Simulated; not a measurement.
# Scatterers in a linear In chain, part 5 of 5

Wanted: T(E), conductance and thermopower of the chain with each of a few defects.

DFT PBEsol, plane waves, PAW; relaxation of a chain's period (the session's first sound run).

So far. Step 10 (Transmission): The conductance is 1.76 G₀, with 3 channels a spin open in the lead. The lead's Hamiltonian steps by 24.5 meV, which the program lets pass, though it counts in the error estimate. Step 11 (Conductance and thermopower from T(E)): The thermopower is -1.33 μV/K. The Lorenz ratio is 0.96, where the Wiedemann-Franz law gives 1. Moving the level by up to 0.1 eV either way gives -17 to 1.6 μV/K.

### 12. A varied input: output.transmission.temperature = 150.0

This step: DFT PBEsol, plane waves, PAW; transmission of a junction in a chain; changed: output.transmission.temperature = 150.0.

System of this step: linear In chain, two In replaced by Au, 3 periods apart. The cell holds 12 atoms: 10 In and 2 Au. Its edges and angles: a = 7.500 Å, b = 7.500 Å, c = 33.808 Å, α = 90.0°, β = 90.0°, γ = 90.0°. Regions: held atoms, 8 atoms (7 In and 1 Au); free atoms, 4 atoms (3 In and 1 Au). Vacuum lies along a and b. The structure's axis is c.

The atoms of the transmission run (two In replaced by Au, 3 periods apart) are kept and the input is varied, to see whether the result depends on it. The ELF is not written this time.

The input, input.yaml:

```yaml
crystal:
  lattice:
    - [7.5, 0.0, 0.0]
    - [0.0, 7.5, 0.0]
    - [0.0, 0.0, 33.808056121]
  atoms:
    - { symbol: In, position: [0.5, 0.5, -1.0e-10] }
    - { symbol: In, position: [0.5, 0.5, 0.0838657509] }
    - { symbol: In, position: [0.5, 0.5, 0.1677315019] }
    - { symbol: In, position: [0.5, 0.5, 0.2515972524] }
    - { symbol: In, position: [0.5, 0.5, 0.3398953836] }
    - { symbol: Au, position: [0.5, 0.5, 0.4182247507] }
    - { symbol: In, position: [0.5, 0.5, 0.4967823588] }
    - { symbol: In, position: [0.5, 0.5, 0.5885602076] }
    - { symbol: Au, position: [0.5, 0.5, 0.6661342489] }
    - { symbol: In, position: [0.5, 0.5, 0.7484027479] }
    - { symbol: In, position: [0.5, 0.5, 0.8322684984] }
    - { symbol: In, position: [0.5, 0.5, 0.9161342489] }
kpoints:
  mp_grid: { grid: [1, 1, 4] }
scf:
  occupations: { method: fermi_dirac, width: 0.05 }
hamiltonian:
  xc: pbesol
output:
  transmission:
    e_range: [-2, 2]
    de: 0.035
    kmesh: [1, 1]
    reduced_basis: true
    leads: [[11, 0]]
    temperature: 150.0
  dos: { projected: true, e_range: [-4, 3] }
  write_potential: true
  write_density: true
  volumetric_format: npy
```

Run with:

```sh
$ dft run input.yaml --threads 4 --pin off --max-ram 8192MiB --backend cpu --events-out ev --progress --plain --runs-dir out
```

Numbers of over 12 decimals in the logs are rounded to 6 here.

What it wrote:

```text
[...]
Crystal: 12 atoms, lattice volume = 1901.703 Å³
Basis set: ecut = 420 eV, 37217 PW (Γ)
Bands: 101, of which v1, the nominal top of the filled ones, is band 84 counted from 1 (83 counted from 0)
Symmetry: 8 space group operations
[...]
k-points: 3 of 4 (time reversal used)
[...]
SCF iter   1: F=—  HF=-81252.330960 eV  |F-HF|=—  |Δ(HF+E_count)|=         —  Δρ=3.81e-3  dr2=1.57e1  ethr=1.77e-3  ⟨swp⟩=7.0  Hψ=1115  notcnv=0  defer=1
[...]
SCF iter  17: F=-81251.752095 eV  HF=-81251.752095 eV  |F-HF|=1.20e-8  |Δ(HF+E_count)|=   7.07e-9  Δρ=4.72e-7  dr2=2.06e-8  ethr=5.95e-11  ⟨swp⟩=12.0  Hψ=753  notcnv=0
SCF 1 converged in 17 iterations: F = -81251.752095 eV  dr2 = 2.06e-8
[...]
transmission: 43 of 258 steps passed
transmission: 86 of 258 steps passed
[...]
transmission: 258 of 258 steps passed
[...]
SCF converged after 17 iterations
Free energy (F): -81251.752095 eV
[...]
Internal energy: -81251.499279 eV  (E = F + TS)
E sigma→0 (E₀):  -81251.625687 eV
Entropy (-TS):   -0.252816 eV (-21.068 meV/atom)
Fermi energy:    -1.073026 eV
[...]
--- Band table (eV) ---
  k-point 0: bands = [... 80 lower, -1.9868, -1.2226, -1.2226, -1.0471, -1.0471, -0.9850, -0.9850, -0.6538, ... 13 higher]
  k-point 1: bands = [... 80 lower, -1.5276, -1.2185, -1.2185, -1.0807, -1.0807, -0.9341, -0.9341, -0.7008, ... 13 higher]
  k-point 2: bands = [... 80 lower, -1.2137, -1.2137, -1.1019, -1.1019, -1.0757, -0.9830, -0.8841, -0.8841, ... 13 higher]
--- Transmission ---
  basis      : 497 plane waves across, 43 finite elements along
  points     : 1, standing for a mesh of 1 x 1
[...]
channels       : 3.000000e0 a spin
    conductance    : none, the energies end too early or step too widely for 150 K: set another output.transmission.e_range or a lower de, or, where they end at an eighth of basis.ecutwfc, a higher one
  junction   : crystal 0 to crystal 0, 1.42 to 32.39 Å
    transmission   : 1.462875e0 a spin
[...]
```

The job ended after 46 s (4 threads of Intel Xeon Platinum 8259CL at 2.50GHz (Skylake/Cascade Lake), shared host; peak memory 2.6 GiB).

Numbers from this step:

```
energy at zero smearing                                      : -81251.6257 eV
transmission at the energy nearest the Fermi level, one spin : 1.463
step of the lead's Hamiltonian                               : 62.1 meV
```

Table of transmission, one spin by energy, zero at the Fermi level:

| energy (eV) | transmission, one spin |
| --- | --- |
| -2.000 | 0.978 |
| -1.790 | 0.837 |
| -1.615 | 0.476 |
| -1.405 | 0 |
| -1.195 | 0.958 |
| -0.985 | 1.000 |
| -0.810 | 0.994 |
| -0.600 | 0.987 |
| -0.390 | 0.983 |
| -0.215 | 0.981 |
| -0.005 | 1.46 |
| 0.135 | 2.93 |
| 0.205 | 2.15 |
| 0.415 | 1.32 |
| 0.590 | 1.26 |
| 0.800 | 1.35 |
| 1.010 | 1.60 |
| 1.185 | 2.02 |
| 1.395 | 2.80 |
| 1.500 | 2.94 |
| 1.605 | 2.67 |
| 1.815 | 1.83 |

Open channels of the lead, one spin against energy, zero at the Fermi level:

| energy (eV) | open channels of the lead, one spin |
| --- | --- |
| -2.000 | 1 |
| -1.895 | 1 |
| -1.790 | 1 |
| -1.685 | 1 |
| -1.615 | 1 |
| -1.510 | 0 |
| -1.405 | 0 |
| -1.300 | 1 |
| -1.195 | 1 |
| -1.090 | 1 |
| -0.985 | 1 |
| -0.915 | 1 |
| -0.810 | 1 |
| -0.705 | 1 |
| -0.600 | 1 |
| -0.495 | 1 |
| -0.390 | 1 |
| -0.285 | 1 |
| -0.215 | 1 |
| -0.110 | 3 |
| -0.005 | 3 |
| 0.100 | 3 |
| 0.205 | 3 |
| 0.310 | 3 |
| 0.415 | 3 |
| 0.485 | 3 |
| 0.590 | 3 |
| 0.695 | 3 |
| 0.800 | 3 |
| 0.905 | 3 |
| 1.010 | 3 |
| 1.115 | 3 |
| 1.185 | 3 |
| 1.290 | 3 |
| 1.395 | 3 |
| 1.500 | 3 |
| 1.605 | 3 |
| 1.710 | 3 |
| 1.815 | 3 |
| 1.885 | 3 |

It took 46 s against 65 s for the run it varies; the program gives no conductance for this window, step and temperature, so that result is lost.

The transmission at the energy nearest the Fermi level, one spin, channels at the energy nearest the Fermi level, one spin and step of the lead's Hamiltonian stay within 0.2 % plus 0.001 of the run it varies.

### 13. Outcome

* conductance of the perfect wire: 3.00 G₀
* conductance, two In replaced by Au, 3 periods apart: 1.60 G₀ (one error term of 64 %, so a rough value at best)
* thermopower, two In replaced by Au, 3 periods apart: -36.1 μV/K (rough, as the conductance is)
* conductance, one atom moved sideways, not relaxed: 2.27 G₀
* thermopower, one atom moved sideways, not relaxed: -2.46 μV/K
* conductance, one In replaced by B: 1.76 G₀
* thermopower, one In replaced by B: -1.33 μV/K

In words: The lowest conductance comes with two In replaced by Au, 3 periods apart (1.60 G₀) and the highest with one atom moved sideways, not relaxed (2.27 G₀); the error terms are large enough to blur that order. With two In replaced by Au, 3 periods apart, 53 % of the conductance of that run's own lead (3.00 G₀) is left. With one atom moved sideways, not relaxed, 76 % of the conductance of that run's own lead (3.00 G₀) is left. With one In replaced by B, 59 % of the conductance of that run's own lead (3.00 G₀) is left. Transport is coherent and elastic here: the atoms are frozen, so scattering by vibrations plays no part. The free region is short: held atoms still bear up to 0.8 eV/Å after a relaxation, and in that cell it isn't centred on the defect. Spin-orbit coupling is left out, which matters for the bands of heavy atoms. In 2 runs the program finds the step of the lead's Hamiltonian too large, so longer leads may change the transmission. One term of the program's error estimate for a conductance, of a junction or of the perfect wire, reaches 64 % in this session. The lead's cell of one atom keeps the chain straight and evenly spaced; a zigzag or dimerised form may lie lower.

[Logs are printed without paths, hosts, clocks, repeated set-up lines and the standing remarks that a program may print on its own settings, such as how far it seeks lower states.]

[Hosts, paths, dates, database ids (printed as entryN), source tags and the programs' standing remarks are cut or masked in the printed files.]
